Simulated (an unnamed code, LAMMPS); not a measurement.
# An extra electron or hole in amorphous ZrO2 (384 atoms), part 4 of 4

Aim: add and remove one electron in amorphous ZrO2 (384 atoms), with atoms held and relaxed, and read trapping energy and localisation.

unnamed code; Kohn-Sham DFT, r2SCAN, PAW (set soft_2), plane waves.

The cell: 128 Zr and 256 O. The quench rate of 500 K/ps is many orders above laboratory rates. The network of bonds at the start is that of the classical potential that made the cell. Sampling is at Γ alone, for a cell whose shortest periodic width is 17 Å.

So far. Step 7 (An extra electron, levels at the relaxed geometry): The distance from Zr51 to O320 changes most, from 2.10 Å in the neutral cell to 2.21 Å. Step 8 (Neutral at the geometry of the electron): Neutral at the geometry of the electron: the energy stands 0.759 eV above that of the reference.

### 9. An extra hole, atoms held

The electron count changes by one with the atoms held: a vertical process, on a uniform background, with spin and a narrow Fermi–Dirac smearing. Its energy against the neutral cell hangs on the program's zero of potential.

input.yaml reads:

```yaml
crystal:
  lattice:
    - [16.94083, 0.0, 0.0]
    - [0.0, 16.94083, 0.0]
    - [0.0, 0.0, 16.94083]
  atoms:
    [... the 384 atom lines of step 4 ...]
total_charge: 1
kpoints:
  mp_grid: { grid: [1, 1, 1] }
hamiltonian:
  xc: r2scan
scf:
  occupations: { method: fermi_dirac, width: 0.01 }
  lower_state_search: "off"
output:
  forces: true
  stress: true
  populations: intrinsic
  dos:
    method: { smearing: { sigma: 0.1 } }
    de: 0.1
    projected: { site_lists: { O: [O], Zr: [Zr] } }
  eigenvalues: true
  write_density: true
  write_potential: true
  volumetric_format: npy
magnetization:
  spin_polarized: true
  initial_magnetization: 1
```

Command:

```
$ dft run input.yaml --threads 11 --pin off --max-ram 102400MiB --backend cuda --events-out ev --progress --plain --runs-dir out
```

Numbers of over 12 decimals in the logs are rounded to 6 here.

The program printed:

```text
[...]
GPU FFT provider: cuFFT
GPU libraries: cuBLAS 13.8.2, cuFFT 12.4.0, cuSOLVER 12.3.4
Crystal: 384 atoms, lattice volume = 4861.878 Å³
Basis set: ecut = 500 eV, 123809 PW (Γ), exchange–correlation on 500×500×500 points (64 copies of the dense FFT grid, shifted against one another)
Bands: 1920, of which v1, the nominal top of the filled ones, is band 1536 counted from 1 (1535 counted from 0)
Symmetry: 1 space group operations
[...]
k-points: 1
[...]
Starting moments: Σ|m| = 1 μB on 384 of 384 sites
[...]
GPU buffer pool allocated for 1953125 grid points (all kernels)
[...]
SCF iter   1: F=-683163.424311 eV  HF=-683228.700334 eV  |F-HF|=6.53e1  |Δ(HF+E_count)|=         —  Δρ=3.07e-2 (↑3.04e-2 ↓3.07e-2)  dr2=2.03e2  dr2_τ=9.59e0  dr2_m=2.83e-1  M=1.000 μB ∫|m|=1.119 μB  β_m=1.00  ethr=3.10e-3  ⟨swp⟩=6.0  Hψ=12580  notcnv=0  defer=410
[...]
SCF iter   2: F=-683211.759111 eV  HF=-683217.147294 eV  |F-HF|=5.39e0  |Δ(HF+E_count)|=         —  Δρ=2.14e-2 (↑2.10e-2 ↓2.14e-2)  dr2=8.40e1  dr2_τ=1.34e0  dr2_m=1.86e-1  M=0.060 μB ∫|m|=0.396 μB  β_m=0.30  ethr=3.10e-3  ⟨swp⟩=3.0  Hψ=6496  notcnv=0  defer=744
[...]
spin=Collinear: Kerker preconditioning applied to the charge; magnetization (m = ρ↑ − ρ↓) channel mixes plain (no charge-response kernel on spin).
SCF iter   3: F=-683219.232939 eV  HF=-683225.248728 eV  |F-HF|=6.02e0  |Δ(HF+E_count)|=    8.10e0  Δρ=1.69e-2 (↑1.67e-2 ↓1.69e-2)  dr2=5.38e1  dr2_τ=6.50e-1  dr2_m=1.03e-1  M=0.121 μB ∫|m|=0.384 μB  β_m=0.30  ethr=2.74e-3  ⟨swp⟩=1.0  Hψ=3104  notcnv=0  defer=744  κ⁻¹=1.0e0(r=1)
SCF iter   4: F=-683224.054475 eV  HF=-683230.120715 eV  |F-HF|=6.07e0  |Δ(HF+E_count)|=    4.87e0  Δρ=9.93e-3 (↑9.77e-3 ↓9.93e-3)  dr2=2.21e1  dr2_τ=2.95e-1  dr2_m=5.74e-2  M=0.224 μB ∫|m|=0.438 μB  β_m=0.30  ethr=1.75e-3  ⟨swp⟩=2.0  Hψ=4670  notcnv=0  defer=744  κ⁻¹=4.3e-1(r=2)
[...]
SCF iter  19: F=-683228.399359 eV  HF=-683230.469326 eV  |F-HF|=2.07e0  |Δ(HF+E_count)|=   8.11e-3  Δρ=3.45e-3 (↑1.43e-3 ↓3.45e-3)  dr2=2.30e0  dr2_τ=4.93e-3  dr2_m=5.26e-2  M=1.000 μB ∫|m|=1.292 μB  β_m=1.20  ethr=1.65e-5  ⟨swp⟩=2.0  Hψ=3949  notcnv=0  defer=734
[...]
spin-set hold released at iteration 19 (site moments' squared step at or under half its running peak, from the soft ceiling on): the magnetisation degrees of freedom join the quasi-Newton model from the next iteration; the mixer history was flushed
SCF iter  20: F=-683229.358805 eV  HF=-683230.314945 eV  |F-HF|=9.56e-1  |Δ(HF+E_count)|=   1.54e-1  Δρ=1.39e-3 (↑1.39e-3 ↓9.93e-4)  dr2=1.06e0  dr2_τ=3.78e-3  dr2_m=2.87e-3  M=0.982 μB ∫|m|=1.258 μB  β_m=1.20  ethr=1.65e-5  ⟨swp⟩=6.0  Hψ=5293  notcnv=0  defer=736  κ⁻¹=1.0e0(r=1)
[...]
SCF iter  22: F=-683228.470909 eV  HF=-683230.383086 eV  |F-HF|=1.91e0  |Δ(HF+E_count)|=   9.20e-2  Δρ=4.08e-3 (↑1.51e-3 ↓4.08e-3)  dr2=2.20e0  dr2_τ=2.92e-2  dr2_m=1.28e-1  M=0.320 μB ∫|m|=0.733 μB  β_m=1.20  ethr=1.65e-5  ⟨swp⟩=7.0  Hψ=4872  notcnv=0  defer=736  κ⁻¹=2.1e-2(r=3)
[...]
SCF iter  53: F=-683230.326715 eV  HF=-683230.326715 eV  |F-HF|=2.25e-8  |Δ(HF+E_count)|=   8.17e-8  Δρ=8.38e-7 (↑3.43e-7 ↓8.38e-7)  dr2=6.60e-8  dr2_τ=1.18e-9  dr2_m=6.73e-9  M=0.993 μB ∫|m|=1.266 μB  β_m=1.20  ethr=3.26e-12  ⟨swp⟩=16.5  Hψ=27581  notcnv=0  κ⁻¹=1.0e-5(r=8)
SCF iter  54: F=-683230.326715 eV  HF=-683230.326715 eV  |F-HF|=1.51e-9  |Δ(HF+E_count)|=   6.17e-9  Δρ=3.75e-7 (↑2.30e-7 ↓3.75e-7)  dr2=2.00e-8  dr2_τ=2.02e-10  dr2_m=8.96e-10  M=0.993 μB ∫|m|=1.266 μB  ethr=2.15e-12  ⟨swp⟩=4.5  Hψ=17089  notcnv=0
SCF 1 converged in 54 iterations: F = -683230.326715 eV  dr2 = 2.00e-8
[...]
SCF converged after 54 iterations
Magnetization: 0.9931 μB (1535.9966 up, 1535.0034 down)
Absolute magnetization: 1.2672 μB (∫|ρ↑−ρ↓|, with the PAW one-centre terms)
[...]
Per-site moments (μB) at R_I (Å): [(-7.639542242914584e-5, 0.863648), (-3.74954960541223e-5, 0.809293), (-0.00126801, 0.816912), (-0.00029947, 0.855485), (-6.433420624957257e-5, 0.834085), [...]
Free energy (F): -683230.326715 eV
[...]
Internal energy: -683230.307624 eV  (E = F + TS)
E sigma→0 (E₀):  -683230.317170 eV
Entropy (-TS):   -0.019091 eV (-0.050 meV/atom)
Fermi energy:    9.072613 eV
[...]
Σ components = -683230.326715   (vs F -683230.326715, Δ=0.00e0)
--- Forces (eV/Å), atoms counted from 1 ---
  atom   1  Zr     0.00177771     0.09749766    -0.03013719
  atom   2  Zr    -0.05907006     0.06802355    -0.02268414
  atom   3  Zr    -0.47126317     0.02859427     0.32194040
  atom   4  Zr    -0.07038176     0.02992671     0.01677366
[...]
atom 384  O     -0.11543183     0.03989125     0.04941017
  max |Σ_I F_I| component: 1.21e-4 eV/Å
--- Stress (GPa, compression-positive) ---
       -3.559791       0.592930       0.166291
        0.592930      -0.764291      -0.790493
        0.166291      -0.790493      -2.636227
  P = ⅓ Tr σ = -2.3201 GPa (-23.201 kbar)
--- Band table (eV) ---
[...]
--- intrinsic populations: 384 sites ---
  site symbol       q [e]    m [muB]
     0     Zr     10.4323    -0.0004
     1     Zr     10.5508    -0.0003
     2     Zr     10.4332    -0.0052
[...]
383      O      6.7371     0.0078
  spilling = 0.000000 (of n_electrons = 3071.000000)
```

Elapsed: 67 s, on 1 × NVIDIA H100 80GB HBM3 with 11 threads of AMD EPYC 7R13 (Zen 3), shared host; peak memory 6.7 GiB; 2.5 min of CPU time.

That memory is the host's; the program planned 45.6 GiB on the GPU.

An extra hole, atoms held: the energy stands 9.13 eV below that of the reference, with a moment of 0.99 μB.

The levels nearest the highest filled one (over half full), pooled over k-points and spins:

```
level less the highest filled one (eV)  occupation
                               -0.0251       0.983
                               -0.0168       0.962
                               -7.0e-4       0.835
                                     0       0.826
                                0.0194       0.405
                                  3.88           0
                                  3.88           0
                                  3.97           0
```

Spin density in the ac plane at fractional y = 0.042, with atoms of Zr and O within 0.2 Å of it.

Ten even steps from '0' (-0.26 × 1e-2 e/Å³) to '9' (9.21 × 1e-2 e/Å³), each cell a mean:
```
0000000000000000000000000000000000000000000000000
0000000000000000000000000000000000000000000000000
0000000000000000000000000000000000000000000000000
0000000000000000000000000000000000000000000000000
0000000000000000000000000000000000000000000000000
0000000000000000000000000000000000000000000000000
0000000000000000000000000000000000000000000000000
0000000000000000000000000000000000000000000000000
0000000000000000000000000000000000000000000000000
0000000000000000000000000000000000000000000000000
0000000000000000000000000000000000000000000000000
0000000000000000000000000000000000000000000000000
0000000000000000000000000000000000000000000000000
0000000000000000000000000000000000000000000000000
0000000000000000000000000000000000000000000000000
0000000000000000000000000000000000000000000000000
0000000000000000000000000000001000000000000000000
0000000000000000000000000000221000000000000000000
0000000000000000000000000000010000000000000000000
0000000000000000000000110000000000000000000000000
0000000000000000000001592000000000000000000000000
0000000000000000000000010000000000000000000000000
0000000000000000000000000000000000000000000000000
0000000000000000000000000000000000000000000000000
```
Columns run along a (16.9 Å), rows up along c (16.9 Å). Atoms in or near the plane, at fractional coordinates: Zr at (0.98, 0.54), Zr at (0.55, 0.86), Zr at (0.87, 0.26), Zr at (0.79, 0.84), Zr at (0.66, 0.66), O at (0.92, 0.14), O at (0.36, 0.35), O at (0.56, 0.99), O at (0.88, 0.75), O at (0.60, 0.26), O at (0.52, 0.39), O at (0.76, 0.21), O at (0.23, 0.82), O at (0.10, 0.55) and more.

### 10. An extra hole, atoms relaxed

The atoms now respond to the charge; the energy gained comes from screening by the atoms, from trapping if the charge localises, and from any strain left in the reference.

input.yaml, the sections that differ from step 9:

```yaml
output:
  forces: true
relax:
  f_tol: 0.05
  max_steps: 90
# crystal, total_charge, kpoints, hamiltonian, scf, magnetization: as in step 9
```

The program printed:

```text
[...]
Pseudopotentials: kind: paw
Pseudopotential: Zr, paw, valence charge 12, recommended cutoff 500 eV (meta_gga), Zr.paw
Pseudopotential: O, paw, valence charge 6, recommended cutoff 500 eV (meta_gga), O.paw
[... 6 lines on functional and potentials left out ...]
device memory: the entry about to start is reckoned to put 45.0 GiB on a device that reports 78.6 GiB free
GPU FFT provider: cuFFT
GPU libraries: cuBLAS 13.8.2, cuFFT 12.4.0, cuSOLVER 12.3.4
Crystal: 384 atoms, lattice volume = 4861.878 Å³
Basis set: ecut = 500 eV, 123809 PW (Γ), exchange–correlation on 500×500×500 points (64 copies of the dense FFT grid, shifted against one another)
Bands: 1920, of which v1, the nominal top of the filled ones, is band 1536 counted from 1 (1535 counted from 0)
Symmetry: 1 space group operations
Space group: P1 (ITA 1), of the structure as read, at distance tolerance 1.7e-4 Å
Magnetic group: BNS 1.1 (UNI 1), of the structure as read, at distance tolerance 1.7e-4 Å
k-points: 1
[... 7 lines on functional and potentials left out ...]
Initial density: superposition of atomic densities (chi_scale 0.1, normalization cell, long waves kept (reshape's long-wave potential 0.17 eV rms))
Starting moments: Σ|m| = 1 μB on 384 of 384 sites
Initial wavefunctions: pseudopotential atomic-orbital guess
GPU buffer pool allocated for 1953125 grid points (all kernels)
GPU transforms: local potential and band sums: pruned to the plane-wave sphere, on 125×125×125
[...]
SCF iter   1: F=-683163.424293 eV  HF=-683228.700327 eV  |F-HF|=6.53e1  |Δ(HF+E_count)|=         —  Δρ=3.07e-2 (↑3.04e-2 ↓3.07e-2)  dr2=2.03e2  dr2_τ=9.59e0  dr2_m=2.83e-1  M=1.000 μB ∫|m|=1.119 μB  β_m=1.00  ethr=3.10e-3  ⟨swp⟩=6.0  Hψ=12580  notcnv=0  defer=410
preconditioner: auto → Resta (q_TF=auto, 2.527 Å⁻¹)  ε∞=3.6  [insulator: Δε(μ)=0.126 eV  Ē_g=17.472 eV  σ=0.010 eV  W_gap=1.00  n_scr=1356 (ndim 8)  ℏωp=28.3 eV  f_vac=0.004  D(μ)=0.38/eV (n_scr^D=0)  ε∞_Penn≈3.6]
spin=Collinear: Resta preconditioning applied to the charge; magnetization (m = ρ↑ − ρ↓) channel mixes plain (no charge-response kernel on spin).
SCF iter   2: F=-683211.759108 eV  HF=-683217.147287 eV  |F-HF|=5.39e0  |Δ(HF+E_count)|=         —  Δρ=2.14e-2 (↑2.10e-2 ↓2.14e-2)  dr2=8.40e1  dr2_τ=1.34e0  dr2_m=1.86e-1  M=0.060 μB ∫|m|=0.396 μB  β_m=0.30  ethr=3.10e-3  ⟨swp⟩=3.0  Hψ=6496  notcnv=0  defer=744
Mixer restart at iter 2: flushing history
preconditioner: auto → Kerker (q_TF=auto, 2.527 Å⁻¹)  [metal: Δε(μ)=0.002 eV  Ē_g=17.317 eV  σ=0.010 eV  W_gap=0.05  n_scr=1356 (ndim 8)  ℏωp=28.3 eV  f_vac=0.005  D(μ)=53.69/eV (n_scr^D=250)]
spin=Collinear: Kerker preconditioning applied to the charge; magnetization (m = ρ↑ − ρ↓) channel mixes plain (no charge-response kernel on spin).
[...]
[... from here on, the SCF cycles and remarks between the steps are left out, and one step in 5 is shown ...]
relax step   2: F+E_penalty+E_count = -683230.44173987 eV  Δ(F+E_penalty+E_count) = -1.150e-1 eV  max|allowed force component| = 5.100e-1 eV/Å  Δτ_max = 0.0571 Å  (15 SCF iters, dr2 threshold 1.54e-5 eV, accepted)
relax step   5: F+E_penalty+E_count = -683230.70378941 eV  Δ(F+E_penalty+E_count) = -1.788e-1 eV  max|allowed force component| = 6.890e-1 eV/Å  Δτ_max = 0.0471 Å  (12 SCF iters, accepted)
relax step  10: F+E_penalty+E_count = -683230.90005460 eV  Δ(F+E_penalty+E_count) = -1.013e-2 eV  max|allowed force component| = 5.892e-2 eV/Å  Δτ_max = 0.0175 Å  (7 SCF iters, dr2 threshold 2.81e-6 eV, accepted)
relax step  15: F+E_penalty+E_count = -683230.94260913 eV  Δ(F+E_penalty+E_count) = -1.827e-2 eV  max|allowed force component| = 2.908e-1 eV/Å  Δτ_max = 0.0941 Å  (8 SCF iters, dr2 threshold 1.48e-5 eV, accepted)
relax step  18: F+E_penalty+E_count = -683231.16998911 eV  Δ(F+E_penalty+E_count) = -1.458e-1 eV  max|allowed force component| = 2.752e-1 eV/Å  Δτ_max = 0.1935 Å  (8 SCF iters, dr2 threshold 1.67e-5 eV, accepted)
device memory: the entry about to start is reckoned to put 41.4 GiB (of the 45.0 GiB reckoned in all, the device holds 3.5 GiB already) on a device that reports 75.0 GiB free
GPU FFT provider: cuFFT
GPU libraries: cuBLAS 13.8.2, cuFFT 12.4.0, cuSOLVER 12.3.4
GPU buffer pool allocated for 1953125 grid points (all kernels)
GPU transforms: local potential and band sums: pruned to the plane-wave sphere, on 125×125×125
[...]
spin=Collinear: Resta preconditioning applied to the charge; magnetization (m = ρ↑ − ρ↓) channel mixes plain (no charge-response kernel on spin).
[...]
Step cancelled. What follows is not a result of the run: it is the report of the last solve that finished, which converged after 8 SCF iterations.
Magnetization: 1.0000 μB (1536.0000 up, 1535.0000 down)
Absolute magnetization: 1.2059 μB (∫|ρ↑−ρ↓|, with the PAW one-centre terms)
Spin contamination: 0.0096 ħ² per cell (⟨S²⟩ above its minimum at these occupations)
Per-site moments (μB) at R_I (Å): [(-9.57338957512987e-7, 0.858544), (1.3010249744604968e-5, 0.807891), (-0.00374446, 0.808899), (-8.709275088895984e-6, 0.866865), (-7.040535740275411e-8, 0.834880), [...]
Free energy (F): -683231.169989 eV
Harris-Foulkes:  -683231.169984 eV  (|F-HF|=5.52e-6)
Internal energy: -683231.169989 eV  (E = F + TS)
E sigma→0 (E₀):  -683231.169989 eV
Fermi energy:    9.925304 eV
--- Per-component energies (eV) ---
[...]
Σ components = -683231.169989   (vs F -683231.169989, Δ=0.00e0)
--- Forces (eV/Å), atoms counted from 1 ---
  atom   1  Zr     0.03183515     0.02587712    -0.01080260
  atom   2  Zr     0.01243590     0.01497496    -0.01132596
  atom   3  Zr    -0.00089125    -0.00912871    -0.03128083
  atom   4  Zr    -0.03012501    -0.01040357     0.01805311
[...]
atom 384  O      0.06738001    -0.00549092     0.02910776
  max |Σ_I F_I| component: 4.10e-3 eV/Å
End of that report.
Error: SIGTERM received: cancelled by the caller after 8 completed SCF iterations
```

The job ended after 4.6 min (1 × NVIDIA H100 80GB HBM3 with 11 threads; peak memory 3 GiB).

That memory is the host's; the program planned 45 GiB on the GPU.

The relaxation was stopped at its limit after 18 steps, 0.843 eV below its start, with a largest force component of 0.28 eV/Å.

An extra hole, atoms relaxed: the energy stands 9.97 eV below that of the reference.

### 11. An extra hole, levels at the relaxed geometry

A single point at the new geometry gives levels and spin density.

Input and log are left out; they have the form of those shown for this kind of step.

It took 39 s on 1 × NVIDIA H100 80GB HBM3 with 11 threads of AMD EPYC 7R13 (Zen 3), shared host; peak memory 6.7 GiB.

That memory is the host's; the program planned 45.6 GiB on the GPU.

An extra hole, levels at the relaxed geometry: the energy stands 9.97 eV below that of the reference, with a moment of 1.00 μB.

Local excerpt of 13 atoms (numbers count through the whole input) about O175, which holds the most spin; x, y, z are measured from there.

```csv
atom,x,y,z,distance (Å),intrinsic-atomic-orbital charge (e),moment (μB),Fx,Fy,Fz (eV/Å)
O175,0.00,0.00,0.00,0.00,-0.57,0.56,0.024,0.001,-0.006
O157,-0.84,1.22,-1.48,2.09,-0.63,0.34,-0.005,0.036,0.019
Zr80,1.28,1.64,-0.74,2.20,1.51,-0.01,-0.073,-0.028,-0.031
Zr3,-1.66,0.02,1.49,2.23,1.58,0.00,-0.001,-0.009,-0.031
Zr109,-0.30,-0.87,-2.08,2.27,1.50,-0.01,0.022,0.006,-0.014
O148,-0.36,-1.57,2.12,2.66,-0.81,0.03,0.018,-0.008,0.008
O352,-1.97,-1.53,-1.17,2.76,-0.74,0.00,-0.053,0.115,0.161
O249,2.03,0.30,1.93,2.82,-0.77,0.01,0.017,-0.025,0.005
O205,2.82,0.16,-0.58,2.88,-0.73,0.00,0.009,-0.007,0.014
O135,-1.86,1.96,1.06,2.90,-0.75,0.00,-0.012,-0.005,0.012
O384,1.46,-1.96,-1.86,3.07,-0.72,0.00,0.068,-0.005,0.030
O210,1.41,0.52,-2.68,3.07,-0.79,0.00,0.000,-0.005,0.021
O244,0.98,2.80,0.85,3.08,-0.78,0.00,0.016,-0.018,0.037
```

The distance from O175 to O157 changes most, from 2.40 Å in the neutral cell to 2.09 Å.

The levels nearest the highest filled one (over half full), pooled over k-points and spins:

```csv
level less the highest filled one (eV),occupation
-0.0161,1
-0.016,1
-2.0e-4,1
0,1
1.57,0
3.87,0
3.87,0
3.90,0
```

Spin density in the ab plane at fractional z = 0.084, with atoms of Zr and O within 0.2 Å of it.

Values in units of 1e-2 e/Å³, 13 rows by 16 columns, each cell a mean:
```
 0.0  0.0  0.0  0.0  0.0 -0.1  0.0 -0.2 -0.1  0.0  0.0  0.0  0.0  0.0  0.0  0.0
 0.0  0.0  0.0  0.0  0.0  0.0  0.0  0.0  0.0  0.0  0.0  0.0  0.0  0.0  0.0  0.0
 0.0  0.0  0.0  0.0  0.0  0.0  0.0  0.0  0.0  0.0  0.0  0.0  0.0  0.0  0.0  0.0
 0.0  0.0  0.0  0.0  0.0  0.0  0.0  0.0  0.0  0.0  0.0  0.0  0.0  0.0  0.0  0.0
 0.0  0.0  0.0  0.0  0.0  0.0  0.0  0.0  0.0  0.0  0.0  0.0  0.0  0.0  0.0  0.0
 0.0  0.0  0.0  0.0  0.0  0.0  0.0  0.0  0.0  0.0  0.0  0.0  0.0  0.0  0.0  0.0
 0.0  0.0  0.0  0.0  0.0  0.0  0.0  0.0  0.0  0.0  0.0  0.0  0.0  0.0  0.0  0.0
 0.0  0.0  0.0  0.0  0.0  0.0  0.0  0.0  0.0  0.0  0.0  0.0  0.0  0.0  0.0  0.0
 0.0  0.0  0.0  0.0  0.0  0.0  0.0  0.0  0.0  0.0  0.0  0.0  0.0  0.0  0.0  0.0
 0.0  0.0  0.0  0.0  0.0  0.0  0.0  0.0  0.0  0.0  0.0  0.0  0.0  0.0  0.0  0.0
 0.0  0.0  0.0  0.0  0.0  0.1 -0.1 -0.1  0.0 -0.1  0.0  0.0  0.0  0.0  0.0  0.0
 0.0  0.0  0.0  0.0  0.0 -0.1  7.1  7.5 -0.2 -0.2  0.0  0.0  0.0  0.0  0.0  0.0
 0.0  0.0  0.0  0.0  0.0  0.0  2.1  2.0 -0.4  0.0  0.1  0.0  0.0  0.0  0.0  0.0
```
Columns run along a (16.9 Å), rows up along b (16.9 Å). Atoms in or near the plane, at fractional coordinates: Zr at (0.61, 0.80), Zr at (0.11, 0.45), Zr at (0.34, 0.17), Zr at (0.24, 0.94), O at (0.18, 0.55), O at (0.87, 0.59), O at (0.05, 0.84), O at (0.25, 0.38), O at (0.45, 0.40), O at (0.70, 0.88), O at (0.11, 0.32), O at (0.36, 0.92), O at (0.65, 0.18), O at (0.86, 0.76) and more.

### 12. Neutral at the geometry of the hole

The neutral cell at the new geometry gives the energy of that geometry without the charge.

Input and log are left out; they have the form of those shown for this kind of step.

Elapsed: 14 s, on 1 × NVIDIA H100 80GB HBM3 with 11 threads of AMD EPYC 7R13 (Zen 3), shared host; peak memory 3.7 GiB; 28 s of CPU time.

That memory is the host's; the program planned 27.6 GiB on the GPU.

Neutral at the geometry of the hole: the energy stands 1.21 eV above that of the reference.

### 13. Energies and spread of the extra charge

Energies are differences within one cell and functional; the shift is the gain plus the neutral cell's energy at the new geometry, that is how much cheaper the vertical process becomes there. The spread is the participation number of the site moments (1/Σw², over the spin inside atomic spheres), with the atom that holds the largest share and the spin that the spheres hold in all.

| carrier | charged less neutral, atoms held (eV) | gain on relaxing (eV) | neutral cell at that geometry, less the reference (eV) | shift of the vertical energy (eV) | spread, atoms held | spread, relaxed |
| --- | --- | --- | --- | --- | --- | --- |
| electron | 13.007 | 0.333 | 0.759 | 1.092 | 58; Zr22 5 % of 0.36 μB | 4; Zr51 38 % of 0.40 μB |
| hole * | -9.129 | 0.843 | 1.206 | 2.050 | 36; O175 9 % of 1.06 μB | 2; O175 56 % of 1.01 μB |

* The relaxation stopped at its limit.

### 14. What came out

The extra electron gains 0.33 eV as the atoms relax, and its spin goes from about 58 to 4 atoms: the atoms trap it, with the largest share on Zr51. The Zr51–O320 distance goes from 2.10 to 2.21 Å. With the atoms held, the spheres hold only 0.36 of the 0.82 μB, so the spread is read from a small part of the spin. The extra hole gains 0.84 eV as the atoms relax, and its spin goes from about 36 to 2 atoms: the atoms trap it, with the largest share on O175. The O175–O157 distance goes from 2.40 to 2.09 Å. Adding the two vertical energies gives 3.88 eV, against a gap of 3.78 eV in the neutral cell. The zero of the potential cancels in this sum; the excess isn't taken apart here: charging of a small cell, filling of bands on a coarse mesh and the attraction to the background can all enter.

Caveats: Single energies of charged cells hang on the program's zero of potential. In the spin-polarised runs the search for a state of lower energy was switched off. No distortion was seeded, so a trapped state behind a barrier can't be found. Local and semilocal functionals favour spread-out charges, so trapping can be missed. The pressure of -2.5 GPa shows the cell to be stretched for this functional. Charged cells carry a uniform background, with no correction for images.

The DFT runs together took 15 min of wall time.

[Logs are printed without paths, hosts, clocks, repeated set-up lines and the standing remarks that a program may print on its own settings, such as how far it seeks lower states.]

[Hosts, paths, dates, database ids (printed as entryN), source tags and the programs' standing remarks are cut or masked in the printed files.]
